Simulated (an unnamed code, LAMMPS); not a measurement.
**What do other settings change for liquid Al at 1400 K (94 atoms)?**

Density of this cell: 2.31 g/cm³. The cell holds 94 atoms: 94 Al. Cell: a = 12.225 Å, b = 12.225 Å, c = 12.225 Å, α = 90.0°, β = 90.0°, γ = 90.0°. 94 atoms (94 Al) placed at random at 2.39 g/cm³, melted at 1400 K for 10 ps at fixed volume with the Finnis-Sinclair Al potential (Mendelev, file Al_mm.eam.fs of the LAMMPS distribution). Snapshot at the end of a hold of 10 ps at 1400 K and zero pressure.

Geometry: as built.

Reference run: Kohn-Sham DFT, PBE, PAW (set soft_2), plane waves (unnamed code), cutoff 420 eV, k-mesh 2×2×2, cold smearing of 0.15 eV.

* r.m.s. force component: 1.016 eV/Å
* pressure: 2.277 GPa
* spacing of highest filled and lowest empty level: 0.0064 eV
* SCF cycles: 7
* time: 3.3 min on 4 threads of Arm Neoverse V1, shared host

Variants, in no order:
A. cutoff 300 eV
B. dispersion D3(BJ)+ATM
C. functional LDA
D. support functions low
E. functional revPBE

**Question.** Rank the variants by how far their forces lie from the reference's, least first.

D, B, A, E, C.

```
                 variant  Δ force, r.m.s. (meV/Å)  share of r.m.s. force (%)
D. support functions low                    0.467                     0.0459
B. dispersion D3(BJ)+ATM                     5.45                      0.536
        A. cutoff 300 eV                     12.1                       1.19
    E. functional revPBE                     29.3                       2.89
       C. functional LDA                     77.4                       7.62
```

[Logs are printed without paths, hosts, clocks, repeated set-up lines and the standing remarks that a program may print on its own settings, such as how far it seeks lower states.]

[Hosts, paths, dates, database ids (printed as entryN), source tags and the programs' standing remarks are cut or masked in the printed files.]
